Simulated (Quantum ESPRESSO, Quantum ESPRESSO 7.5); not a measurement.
# SrO, rock salt type, strained in the (001) plane, stepped through biaxial strain in the plane

Wanted: a table for SrO, rock salt type, strained in the (001) plane against biaxial strain in the plane, and what can be fitted to it.

Method: plane-wave DFT, PBE, GBRV ultrasoft pseudopotentials, in Quantum ESPRESSO 7.5.

Report form: the programs' logs are mostly left out.

## Step 1: The structure

It takes space group Fm-3m (No. 225, cubic). The conventional cell has a = 5.200 Å, b = 5.200 Å, c = 5.200 Å, α = 90.00°, β = 90.00°, γ = 90.00°. Nearest to Sr lie 6 O at 2.60 Å. Nearest to O lie 6 Sr at 2.60 Å. Farther neighbours and most contacts between anions are not listed.

Set-up: The cubic cell is relaxed first; each member is held at its strain in the plane while the axis along [001] relaxes. pwcond (ikind = 0) gives the complex bands along [001] at three points across. Fixed occupations.

Members -2, -1, 0, 1 and 2 took the same steps and show in the table alone.

## Step 2: Variable-cell relaxation of the reference

The bulk crystal is relaxed in cell and atoms; the members are built on its lattice constants.

Contents of ref.vc.in:

```
&control
  prefix = 'ref.vc'
  outdir = './out'
  pseudo_dir = './pseudo'
  nstep = 40
  forc_conv_thr = 0.001
  calculation = 'vc-relax'
/
&system
  ibrav = 0
  nat = 4
  ntyp = 2
  ecutwfc = 50
  ecutrho = 250
  occupations = 'fixed'
/
&electrons
  conv_thr = 1e-10
  mixing_beta = 0.6
  electron_maxstep = 120
/
&ions
/
&cell
  press_conv_thr = 0.2
/
ATOMIC_SPECIES
  Sr  87.6200  sr_pbe_v1.uspp.F.UPF
  O   15.9990  o_pbe_v1.2.uspp.F.UPF
CELL_PARAMETERS angstrom
  3.67695526217005 0.00000000000000 0.00000000000000
  0.00000000000000 3.67695526217005 0.00000000000000
  0.00000000000000 0.00000000000000 5.20000000000000
ATOMIC_POSITIONS crystal
  Sr  0.000000000000 0.000000000000 0.000000000000
  O   0.500000000000 0.500000000000 0.000000000000
  Sr  0.500000000000 0.500000000000 0.500000000000
  O   0.000000000000 0.000000000000 0.500000000000
K_POINTS automatic
  6 6 6 0 0 0
```

Started as:

```
OMP_NUM_THREADS=1 mpirun -n 4 pw.x -nk 4 -in ref.vc.in > ref.vc.out
```

Wall time 33 s (4 MPI ranks of Arm Neoverse V2, shared host); peak memory 0.38 GiB; 2.2 min of CPU time.

Step by step:

| step | energy less that of the first step (eV) | largest force (eV/Å) | volume (Å³) |
| --- | --- | --- | --- |
| 1 | 0.0000 | 0.0000 | 70.30 |
| 2 | -0.0001 | 0.0000 | 70.20 |
| 3 | -0.0002 | 0.0000 | 70.07 |
| 4 | 0.0000 | 0.0000 | 70.07 |

| conventional cell, symmetrised | before | after | change |
| --- | --- | --- | --- |
| a (Å) | 5.200 | 5.194 | -0.1 % |
| b (Å) | 5.200 | 5.194 | -0.1 % |
| c (Å) | 5.200 | 5.194 | -0.1 % |
| volume (Å³/atom) | 17.58 | 17.52 | -0.3 % |

The relaxed structure:

```xyz
4
Lattice="3.6729 0.0000 0.0000 0.0000 3.6729 0.0000 0.0000 0.0000 5.1942" Properties=species:S:1:pos:R:3 pbc="T T T"
Sr    0.0000    0.0000    0.0000
O     1.8364    1.8364    0.0000
Sr    1.8364    1.8364    2.5971
O     0.0000    0.0000    2.5971
```

 The last row is no step: it is a fresh SCF in the final cell with a new plane-wave basis, +0 meV from the row before.

Read from the output:

```
free energy                    : -2794.6302 eV
valence top, on the run's zero : 7.722 eV
```

## Step 3: Relaxing cell and ions, -4 %

What the set-up leaves free in this member is relaxed.

m0.relax.in is the input of step 2 with these lines changed:

```diff
@@ -1,3 +1,3 @@
 &control
-  prefix = 'ref.vc'
+  prefix = 'm0.relax'
   outdir = './out'
@@ -24,3 +24,4 @@
 &cell
-  press_conv_thr = 0.2
+  cell_dofree = 'z'
+  press_conv_thr = 0.3
 /
@@ -30,5 +31,5 @@
 CELL_PARAMETERS angstrom
-  3.67695526217005 0.00000000000000 0.00000000000000
-  0.00000000000000 3.67695526217005 0.00000000000000
-  0.00000000000000 0.00000000000000 5.20000000000000
+  3.52596115296000 0.00000000000000 0.00000000000000
+  0.00000000000000 3.52596115296000 0.00000000000000
+  0.00000000000000 0.00000000000000 5.19422512900000
 ATOMIC_POSITIONS crystal
```

Started as:

```
OMP_NUM_THREADS=1 mpirun -n 4 pw.x -nk 4 -in m0.relax.in > m0.relax.out
```

Run time: 42 s. Hardware: 4 MPI ranks; peak memory 0.37 GiB; 2.8 min of CPU time.

Relaxation path:

| step | energy less that of the first step (eV) | largest force (eV/Å) | volume (Å³) |
| --- | --- | --- | --- |
| 1 | 0.0000 | 0.0000 | 64.58 |
| 2 | -0.0099 | 0.0000 | 65.03 |
| 3 | -0.0184 | 0.0000 | 65.71 |
| 4 | -0.0204 | 0.0000 | 66.19 |
| 5 | -0.0204 | 0.0000 | 66.25 |
| 6 | -0.0216 | 0.0000 | 66.25 |

| conventional cell, symmetrised | before | after | change |
| --- | --- | --- | --- |
| a (Å) | 3.526 | 3.526 | +0.0 % |
| b (Å) | 3.526 | 3.526 | +0.0 % |
| c (Å) | 5.194 | 5.329 | +2.6 % |
| volume (Å³/atom) | 16.14 | 16.56 | +2.6 % |

The relaxed structure:

```xyz
4
Lattice="3.5260 0.0000 0.0000 0.0000 3.5260 0.0000 0.0000 0.0000 5.3290" Properties=species:S:1:pos:R:3 pbc="T T T"
Sr    0.0000    0.0000    0.0000
O     1.7630    1.7630    0.0000
Sr    1.7630    1.7630    2.6645
O     0.0000    0.0000    2.6645
```

 The last row is no step: it is a fresh SCF in the final cell with a new plane-wave basis, -1 meV from the row before.

This step gave:

* free energy: -2794.4769 eV
* valence top, on the run's zero: 8.424 eV

## Step 4: Self-consistent run, -4 %

The self-consistent run of this member.

Contents of m0.scf.in:

```
&control
  prefix = 'm0.scf'
  outdir = './out'
  pseudo_dir = './pseudo'
  calculation = 'scf'
  tprnfor = .true.
/
&system
  ibrav = 0
  nat = 4
  ntyp = 2
  ecutwfc = 40
  ecutrho = 200
  occupations = 'fixed'
  nbnd = 20
/
&electrons
  conv_thr = 1e-09
  mixing_beta = 0.6
  electron_maxstep = 120
/
ATOMIC_SPECIES
  Sr  87.6200  sr_pbe_v1.uspp.F.UPF
  O   15.9990  o_pbe_v1.2.uspp.F.UPF
CELL_PARAMETERS angstrom
  3.52596115300000 0.00000000000000 0.00000000000000
  0.00000000000000 3.52596115300000 0.00000000000000
  0.00000000000000 0.00000000000000 5.32897969800000
ATOMIC_POSITIONS crystal
  Sr  0.000000000000 0.000000000000 0.000000000000
  O   0.500000000000 0.500000000000 0.000000000000
  Sr  0.500000000000 0.500000000000 0.500000000000
  O   0.000000000000 0.000000000000 0.500000000000
K_POINTS automatic
  6 6 6 0 0 0
```

Started as:

```
OMP_NUM_THREADS=1 mpirun -n 4 pw.x -nk 4 -in m0.scf.in > m0.scf.out
```

It took 8.2 s on 4 MPI ranks; peak memory 0.3 GiB; 33 s of CPU time.

Numbers from this step:

```
free energy                          : -2794.4674 eV
conduction bottom, on the run's zero : 11.60 eV
gap by band count                    : 3.175 eV
```

## Step 5: Complex band structure, -4 %

pwcond with ikind = 0 solves for the decaying states at each energy.

Contents of m0.cbs.in:

```
&inputcond
  outdir = './out'
  prefixl = 'm0.scf'
  band_file = 'm0.cbs'
  ikind = 0
  ewind = 4.0
  epsproj = 1e-05
  nz1 = 7
  energy0 = 5.55
  denergy = -0.15
/
3
  0.00000000 0.00000000 1.00000000
  0.50000000 0.00000000 1.00000000
  0.50000000 0.50000000 1.00000000
45
```

Started as:

```
OMP_NUM_THREADS=1 mpirun -n 4 pwcond.x -in m0.cbs.in > m0.cbs.out
```

Wall time 45 s (4 MPI ranks); peak memory 0.23 GiB; 3 min of CPU time.

K across = (0, 0) in the cell's reciprocal vectors; values within 0.0025 1/Å of each other count once, columns are sorted by size at each energy, a dash where no further value was kept. Table of Im kz of the slowest decaying states by energy, zero at the highest filled level of the SCF mesh:

| energy (eV) | decay 1 (Å⁻¹) | decay 2 (Å⁻¹) | decay 3 (Å⁻¹) |
| --- | --- | --- | --- |
| -1.05 | 0.845 | 1.16 | 1.53 |
| -0.90 | 0.807 | 1.14 | 1.52 |
| -0.75 | 0.763 | 1.12 | 1.50 |
| -0.45 | 0.212 | 0.641 | 1.08 |
| -0.30 | 0.26 | 0.543 | 1.06 |
| -0.15 | 0.083 | 0.297 | 0.35 |
| 0.00 | 0.039 | 0.136 | 0.326 |
| 0.15 | 0.169 | 0.351 | 0.399 |
| 0.45 | 0.212 | 0.391 | 0.542 |
| 0.60 | 0.226 | 0.407 | 0.575 |
| 0.75 | 0.238 | 0.422 | 0.598 |
| 0.90 | 0.247 | 0.434 | 0.615 |
| 1.05 | 0.254 | 0.446 | 0.627 |
| 1.20 | 0.26 | 0.456 | 0.635 |
| 1.50 | 0.267 | 0.474 | 0.644 |
| 1.65 | 0.268 | 0.482 | 0.646 |
| 1.80 | 0.269 | 0.489 | 0.646 |
| 1.95 | 0.268 | 0.495 | 0.645 |
| 2.10 | 0.266 | 0.501 | 0.642 |
| 2.40 | 0.258 | 0.511 | 0.565 |
| 2.55 | 0.252 | 0.515 | 0.521 |
| 2.70 | 0.245 | 0.474 | 0.519 |
| 2.85 | 0.236 | 0.42 | 0.522 |
| 3.00 | 0.225 | 0.358 | 0.525 |
| 3.30 | 0.174 | 0.198 | 0.529 |
| 3.45 | 0.18 | 0.53 | 0.583 |
| 3.60 | 0.157 | 0.532 | 0.573 |
| 3.75 | 0.128 | 0.533 | 0.561 |
| 3.90 | 0.084 | 0.533 | 0.55 |
| 4.05 | 0.533 | 0.537 | 0.921 |
| 4.35 | 0.509 | 0.532 | 0.875 |
| 4.50 | 0.493 | 0.532 | 0.852 |
| 4.65 | 0.477 | 0.53 | 0.828 |
| 4.80 | 0.459 | 0.529 | 0.804 |
| 4.95 | 0.44 | 0.527 | 0.78 |
| 5.25 | 0.399 | 0.522 | 0.731 |
| 5.40 | 0.375 | 0.519 | 0.706 |
| 5.55 | 0.349 | 0.515 | 0.681 |

K across = (1/2, 0) in the cell's reciprocal vectors; values within 0.0025 1/Å of each other count once, columns are sorted by size at each energy, a dash where no further value was kept. The Im kz of the slowest decaying states by energy, zero at the highest filled level of the SCF mesh:

| energy (eV) | decay 1 (Å⁻¹) | decay 2 (Å⁻¹) | decay 3 (Å⁻¹) |
| --- | --- | --- | --- |
| -1.05 | 0.437 | 0.55 | 1.90 |
| -0.75 | 0.034 | 0.607 | - |
| -0.60 | 0.168 | 0.629 | 0.65 |
| -0.30 | 0.262 | 0.659 | 0.708 |
| -0.15 | 0.29 | 0.67 | 0.728 |
| 0.00 | 0.313 | 0.679 | 0.745 |
| 0.15 | 0.331 | 0.687 | 0.758 |
| 0.30 | 0.347 | 0.692 | 0.77 |
| 0.60 | 0.372 | 0.7 | 0.787 |
| 0.75 | 0.382 | 0.703 | 0.793 |
| 1.05 | 0.398 | 0.705 | 0.803 |
| 1.20 | 0.404 | 0.705 | 0.806 |
| 1.50 | 0.415 | 0.702 | 0.81 |
| 1.65 | 0.419 | 0.7 | 0.811 |
| 1.95 | 0.425 | 0.694 | 0.811 |
| 2.10 | 0.428 | 0.69 | 0.81 |
| 2.40 | 0.43 | 0.68 | 0.807 |
| 2.55 | 0.431 | 0.675 | 0.804 |
| 2.85 | 0.431 | 0.662 | 0.798 |
| 3.00 | 0.43 | 0.654 | 0.795 |
| 3.30 | 0.427 | 0.638 | 0.786 |
| 3.45 | 0.425 | 0.629 | 0.782 |
| 3.75 | 0.42 | 0.61 | 0.771 |
| 3.90 | 0.416 | 0.599 | 0.765 |
| 4.20 | 0.407 | 0.575 | 0.752 |
| 4.35 | 0.402 | 0.561 | 0.745 |
| 4.65 | 0.39 | 0.532 | 0.73 |
| 4.80 | 0.383 | 0.516 | 0.721 |
| 5.10 | 0.367 | 0.478 | 0.704 |
| 5.25 | 0.358 | 0.457 | 0.694 |
| 5.55 | 0.337 | 0.404 | 0.674 |

K across = (1/2, 1/2) in the cell's reciprocal vectors; values within 0.0025 1/Å of each other count once, columns are sorted by size at each energy, a dash where no further value was kept. The Im kz of the slowest decaying states by energy, zero at the highest filled level of the SCF mesh:

| energy (eV) | decay 1 (Å⁻¹) | decay 2 (Å⁻¹) | decay 3 (Å⁻¹) |
| --- | --- | --- | --- |
| -1.05 | 0.736 | 1.96 | 2.27 |
| -0.90 | 0.69 | 1.95 | 2.26 |
| -0.75 | 0.633 | 1.94 | 2.25 |
| -0.45 | 0.447 | 1.92 | 2.23 |
| -0.30 | 0.059 | 1.90 | 2.22 |
| -0.15 | 0.158 | 0.54 | 1.89 |
| 0.00 | 0.102 | 0.21 | 0.669 |
| 0.15 | 0.246 | 0.256 | 0.748 |
| 0.45 | 0.298 | 0.349 | 0.849 |
| 0.60 | 0.317 | 0.368 | 0.885 |
| 0.75 | 0.334 | 0.38 | 0.915 |
| 0.90 | 0.348 | 0.385 | 0.942 |
| 1.05 | 0.361 | 0.386 | 0.964 |
| 1.20 | 0.372 | 0.384 | 0.985 |
| 1.50 | 0.371 | 0.39 | 1.02 |
| 1.65 | 0.362 | 0.397 | 1.03 |
| 1.80 | 0.349 | 0.404 | 1.05 |
| 1.95 | 0.335 | 0.409 | 1.06 |
| 2.10 | 0.318 | 0.414 | 1.07 |
| 2.40 | 0.277 | 0.422 | 1.09 |
| 2.55 | 0.252 | 0.425 | 1.10 |
| 2.70 | 0.222 | 0.427 | 1.10 |
| 2.85 | 0.185 | 0.429 | 1.11 |
| 3.00 | 0.137 | 0.431 | 1.12 |
| 3.30 | 0.432 | 1.13 | 1.59 |
| 3.45 | 0.432 | 1.13 | 1.57 |
| 3.60 | 0.431 | 1.14 | 1.56 |
| 3.75 | 0.43 | 1.14 | 1.54 |
| 3.90 | 0.429 | 1.15 | 1.53 |
| 4.05 | 0.427 | 1.15 | 1.51 |
| 4.35 | 0.422 | 1.15 | 1.48 |
| 4.50 | 0.419 | 1.16 | 1.47 |
| 4.65 | 0.416 | 1.16 | 1.45 |
| 4.80 | 0.412 | 1.16 | 1.43 |
| 4.95 | 0.407 | 1.16 | 1.42 |
| 5.25 | 0.397 | 1.17 | 1.38 |
| 5.40 | 0.391 | 1.17 | 1.37 |
| 5.55 | 0.384 | 1.17 | 1.35 |

## Step 6: Relaxing cell and ions, -3 %

Contents of m1.relax.in:

```
&control
  prefix = 'm1.relax'
  outdir = './out'
  pseudo_dir = './pseudo'
  nstep = 40
  forc_conv_thr = 0.001
  calculation = 'vc-relax'
/
&system
  ibrav = 0
  nat = 4
  ntyp = 2
  ecutwfc = 50
  ecutrho = 250
  occupations = 'fixed'
/
&electrons
  conv_thr = 1e-10
  mixing_beta = 0.6
  electron_maxstep = 120
/
&ions
/
&cell
  cell_dofree = 'z'
  press_conv_thr = 0.3
/
ATOMIC_SPECIES
  Sr  87.6200  sr_pbe_v1.uspp.F.UPF
  O   15.9990  o_pbe_v1.2.uspp.F.UPF
CELL_PARAMETERS angstrom
  3.56268991497000 0.00000000000000 0.00000000000000
  0.00000000000000 3.56268991497000 0.00000000000000
  0.00000000000000 0.00000000000000 5.19422512900000
ATOMIC_POSITIONS crystal
  Sr  0.000000000000 0.000000000000 0.000000000000
  O   0.500000000000 0.500000000000 0.000000000000
  Sr  0.500000000000 0.500000000000 0.500000000000
  O   0.000000000000 0.000000000000 0.500000000000
K_POINTS automatic
  6 6 6 0 0 0
```

Started as:

```
OMP_NUM_THREADS=1 mpirun -n 4 pw.x -nk 4 -in m1.relax.in > m1.relax.out
```

Run time: 42 s. Hardware: 4 MPI ranks; peak memory 0.37 GiB.

The steps of the relaxation:

| step | energy less that of the first step (eV) | largest force (eV/Å) | volume (Å³) |
| --- | --- | --- | --- |
| 1 | 0.0000 | 0.0000 | 65.93 |
| 2 | -0.0054 | 0.0000 | 66.27 |
| 3 | -0.0102 | 0.0000 | 66.78 |
| 4 | -0.0113 | 0.0000 | 67.15 |
| 5 | -0.0113 | 0.0000 | 67.18 |
| 6 | -0.0122 | 0.0000 | 67.18 |

| conventional cell, symmetrised | before | after | change |
| --- | --- | --- | --- |
| a (Å) | 3.563 | 3.563 | +0.0 % |
| b (Å) | 3.563 | 3.563 | +0.0 % |
| c (Å) | 5.194 | 5.293 | +1.9 % |
| volume (Å³/atom) | 16.48 | 16.79 | +1.9 % |

The relaxed structure:

```cif
data_structure
_symmetry_space_group_name_H-M 'P 1'
_symmetry_Int_Tables_number 1
_cell_length_a 3.5627
_cell_length_b 3.5627
_cell_length_c 5.2927
_cell_angle_alpha 90.000
_cell_angle_beta 90.000
_cell_angle_gamma 90.000
_cell_volume 67.18
loop_
_atom_site_label
_atom_site_type_symbol
_atom_site_fract_x
_atom_site_fract_y
_atom_site_fract_z
_atom_site_occupancy
Sr1 Sr 0.00000 0.00000 0.00000 1
O2 O 0.50000 0.50000 0.00000 1
Sr3 Sr 0.50000 0.50000 0.50000 1
O4 O 0.00000 0.00000 0.50000 1
```

 The last row is no step: it is a fresh SCF in the final cell with a new plane-wave basis, -1 meV from the row before.

Numbers from this step:

```
free energy                    : -2794.5473 eV
valence top, on the run's zero : 8.242 eV
```

## Step 7: Ground state, -3 %

Contents of m1.scf.in:

```
&control
  prefix = 'm1.scf'
  outdir = './out'
  pseudo_dir = './pseudo'
  calculation = 'scf'
  tprnfor = .true.
/
&system
  ibrav = 0
  nat = 4
  ntyp = 2
  ecutwfc = 40
  ecutrho = 200
  occupations = 'fixed'
  nbnd = 20
/
&electrons
  conv_thr = 1e-09
  mixing_beta = 0.6
  electron_maxstep = 120
/
ATOMIC_SPECIES
  Sr  87.6200  sr_pbe_v1.uspp.F.UPF
  O   15.9990  o_pbe_v1.2.uspp.F.UPF
CELL_PARAMETERS angstrom
  3.56268991500000 0.00000000000000 0.00000000000000
  0.00000000000000 3.56268991500000 0.00000000000000
  0.00000000000000 0.00000000000000 5.29269227700000
ATOMIC_POSITIONS crystal
  Sr  0.000000000000 0.000000000000 0.000000000000
  O   0.500000000000 0.500000000000 0.000000000000
  Sr  0.500000000000 0.500000000000 0.500000000000
  O   0.000000000000 0.000000000000 0.500000000000
K_POINTS automatic
  6 6 6 0 0 0
```

Started as:

```
OMP_NUM_THREADS=1 mpirun -n 4 pw.x -nk 4 -in m1.scf.in > m1.scf.out
```

The job ended after 8.7 s (4 MPI ranks; peak memory 0.3 GiB).

Numbers from this step:

```
free energy                          : -2794.5378 eV
valence top, on the run's zero       : 8.243 eV
conduction bottom, on the run's zero : 11.46 eV
gap by band count                    : 3.215 eV
```

## Step 8: Complex band structure, -3 %

m1.cbs.in is the input of step 5 with these lines changed:

```diff
@@ -2,4 +2,4 @@
   outdir = './out'
-  prefixl = 'm0.scf'
-  band_file = 'm0.cbs'
+  prefixl = 'm1.scf'
+  band_file = 'm1.cbs'
   ikind = 0
```

Started as:

```
OMP_NUM_THREADS=1 mpirun -n 4 pwcond.x -in m1.cbs.in > m1.cbs.out
```

It took 47 s on 4 MPI ranks; peak memory 0.23 GiB.

K across = (0, 0) in the cell's reciprocal vectors; values within 0.0025 1/Å of each other count once, columns are sorted by size at each energy, a dash where no further value was kept. Table of Im kz of the slowest decaying states by energy, zero at the highest filled level of the SCF mesh:

| energy (eV) | decay 1 (Å⁻¹) | decay 2 (Å⁻¹) | decay 3 (Å⁻¹) |
| --- | --- | --- | --- |
| -1.05 | 0.828 | 1.15 | 1.50 |
| -0.75 | 0.744 | 1.12 | 1.47 |
| -0.60 | 0.081 | 0.69 | 1.10 |
| -0.30 | 0.237 | 0.518 | 1.06 |
| -0.15 | 0.039 | 0.277 | 0.306 |
| 0.00 | 0.039 | 0.117 | 0.309 |
| 0.15 | 0.156 | 0.335 | 0.383 |
| 0.30 | 0.183 | 0.358 | 0.475 |
| 0.60 | 0.22 | 0.394 | 0.56 |
| 0.75 | 0.233 | 0.409 | 0.584 |
| 1.05 | 0.252 | 0.434 | 0.613 |
| 1.20 | 0.258 | 0.445 | 0.622 |
| 1.50 | 0.266 | 0.464 | 0.632 |
| 1.65 | 0.268 | 0.472 | 0.634 |
| 1.95 | 0.268 | 0.486 | 0.633 |
| 2.10 | 0.267 | 0.491 | 0.631 |
| 2.40 | 0.26 | 0.502 | 0.559 |
| 2.55 | 0.254 | 0.506 | 0.516 |
| 2.85 | 0.238 | 0.414 | 0.513 |
| 3.00 | 0.228 | 0.351 | 0.516 |
| 3.30 | 0.161 | 0.2 | 0.521 |
| 3.45 | 0.181 | 0.522 | 0.572 |
| 3.75 | 0.126 | 0.525 | 0.551 |
| 3.90 | 0.078 | 0.525 | 0.539 |
| 4.20 | 0.512 | 0.525 | 0.848 |
| 4.35 | 0.497 | 0.525 | 0.824 |
| 4.65 | 0.465 | 0.523 | 0.776 |
| 4.80 | 0.447 | 0.521 | 0.752 |
| 5.10 | 0.408 | 0.517 | 0.704 |
| 5.25 | 0.385 | 0.515 | 0.679 |
| 5.55 | 0.334 | 0.508 | 0.631 |

## Step 9: Relaxing cell and ions, 3 %

Contents of m7.relax.in:

```
&control
  prefix = 'm7.relax'
  outdir = './out'
  pseudo_dir = './pseudo'
  nstep = 40
  forc_conv_thr = 0.001
  calculation = 'vc-relax'
/
&system
  ibrav = 0
  nat = 4
  ntyp = 2
  ecutwfc = 50
  ecutrho = 250
  occupations = 'fixed'
/
&electrons
  conv_thr = 1e-10
  mixing_beta = 0.6
  electron_maxstep = 120
/
&ions
/
&cell
  cell_dofree = 'z'
  press_conv_thr = 0.3
/
ATOMIC_SPECIES
  Sr  87.6200  sr_pbe_v1.uspp.F.UPF
  O   15.9990  o_pbe_v1.2.uspp.F.UPF
CELL_PARAMETERS angstrom
  3.78306248703000 0.00000000000000 0.00000000000000
  0.00000000000000 3.78306248703000 0.00000000000000
  0.00000000000000 0.00000000000000 5.19422512900000
ATOMIC_POSITIONS crystal
  Sr  0.000000000000 0.000000000000 0.000000000000
  O   0.500000000000 0.500000000000 0.000000000000
  Sr  0.500000000000 0.500000000000 0.500000000000
  O   0.000000000000 0.000000000000 0.500000000000
K_POINTS automatic
  6 6 6 0 0 0
```

Started as:

```
OMP_NUM_THREADS=1 mpirun -n 4 pw.x -nk 4 -in m7.relax.in > m7.relax.out
```

The job ended after 57 s (4 MPI ranks; peak memory 0.38 GiB; 3.8 min of CPU time).

Relaxation path:

| step | energy less that of the first step (eV) | largest force (eV/Å) | volume (Å³) |
| --- | --- | --- | --- |
| 1 | 0.0000 | 0.0000 | 74.34 |
| 2 | -0.0048 | 0.0000 | 74.01 |
| 3 | -0.0083 | 0.0000 | 73.64 |
| 4 | -0.0102 | 0.0000 | 73.09 |
| 5 | -0.0102 | 0.0000 | 73.14 |
| 6 | -0.0095 | 0.0000 | 73.14 |

| conventional cell, symmetrised | before | after | change |
| --- | --- | --- | --- |
| a (Å) | 3.783 | 3.783 | -0.0 % |
| b (Å) | 3.783 | 3.783 | -0.0 % |
| c (Å) | 5.194 | 5.110 | -1.6 % |
| volume (Å³/atom) | 18.58 | 18.28 | -1.6 % |

Final coordinates:

```xyz
4
Lattice="3.7831 0.0000 0.0000 0.0000 3.7831 0.0000 0.0000 0.0000 5.1103" Properties=species:S:1:pos:R:3 pbc="T T T"
Sr    0.0000    0.0000    0.0000
O     1.8915    1.8915    0.0000
Sr    1.8915    1.8915    2.5552
O     0.0000    0.0000    2.5552
```

 The last row is no step: it is a fresh SCF in the final cell with a new plane-wave basis, +1 meV from the row before.

Read from the output:

| Property | Result |
| --- | --- |
| free energy | -2794.5697 eV |
| valence top, on the run's zero | 7.366 eV |

## Step 10: Ground state, 3 %

Contents of m7.scf.in:

```
&control
  prefix = 'm7.scf'
  outdir = './out'
  pseudo_dir = './pseudo'
  calculation = 'scf'
  tprnfor = .true.
/
&system
  ibrav = 0
  nat = 4
  ntyp = 2
  ecutwfc = 40
  ecutrho = 200
  occupations = 'fixed'
  nbnd = 20
/
&electrons
  conv_thr = 1e-09
  mixing_beta = 0.6
  electron_maxstep = 120
/
ATOMIC_SPECIES
  Sr  87.6200  sr_pbe_v1.uspp.F.UPF
  O   15.9990  o_pbe_v1.2.uspp.F.UPF
CELL_PARAMETERS angstrom
  3.78306248700000 0.00000000000000 0.00000000000000
  0.00000000000000 3.78306248700000 0.00000000000000
  0.00000000000000 0.00000000000000 5.11033270200000
ATOMIC_POSITIONS crystal
  Sr  0.000000000000 0.000000000000 0.000000000000
  O   0.500000000000 0.500000000000 0.000000000000
  Sr  0.500000000000 0.500000000000 0.500000000000
  O   0.000000000000 0.000000000000 0.500000000000
K_POINTS automatic
  6 6 6 0 0 0
```

Started as:

```
OMP_NUM_THREADS=1 mpirun -n 4 pw.x -nk 4 -in m7.scf.in > m7.scf.out
```

Elapsed: 7.5 s, on 4 MPI ranks; peak memory 0.31 GiB.

Read from the output:

- free energy: -2794.5604 eV
- conduction bottom, on the run's zero: 10.52 eV
- gap by band count: 3.149 eV

(Continued in part 2 of 2.)

[Logs are printed without paths, hosts, clocks, repeated set-up lines and the standing remarks that a program may print on its own settings, such as how far it seeks lower states.]

[Hosts, paths, dates, database ids (printed as entryN), source tags and the programs' standing remarks are cut or masked in the printed files.]

[Maps of the electrostatic potential energy from the unnamed code leave out the sawtooth potential of an applied field or a dipole correction, so their vacuum need not be flat; planar profiles and work functions include it.]
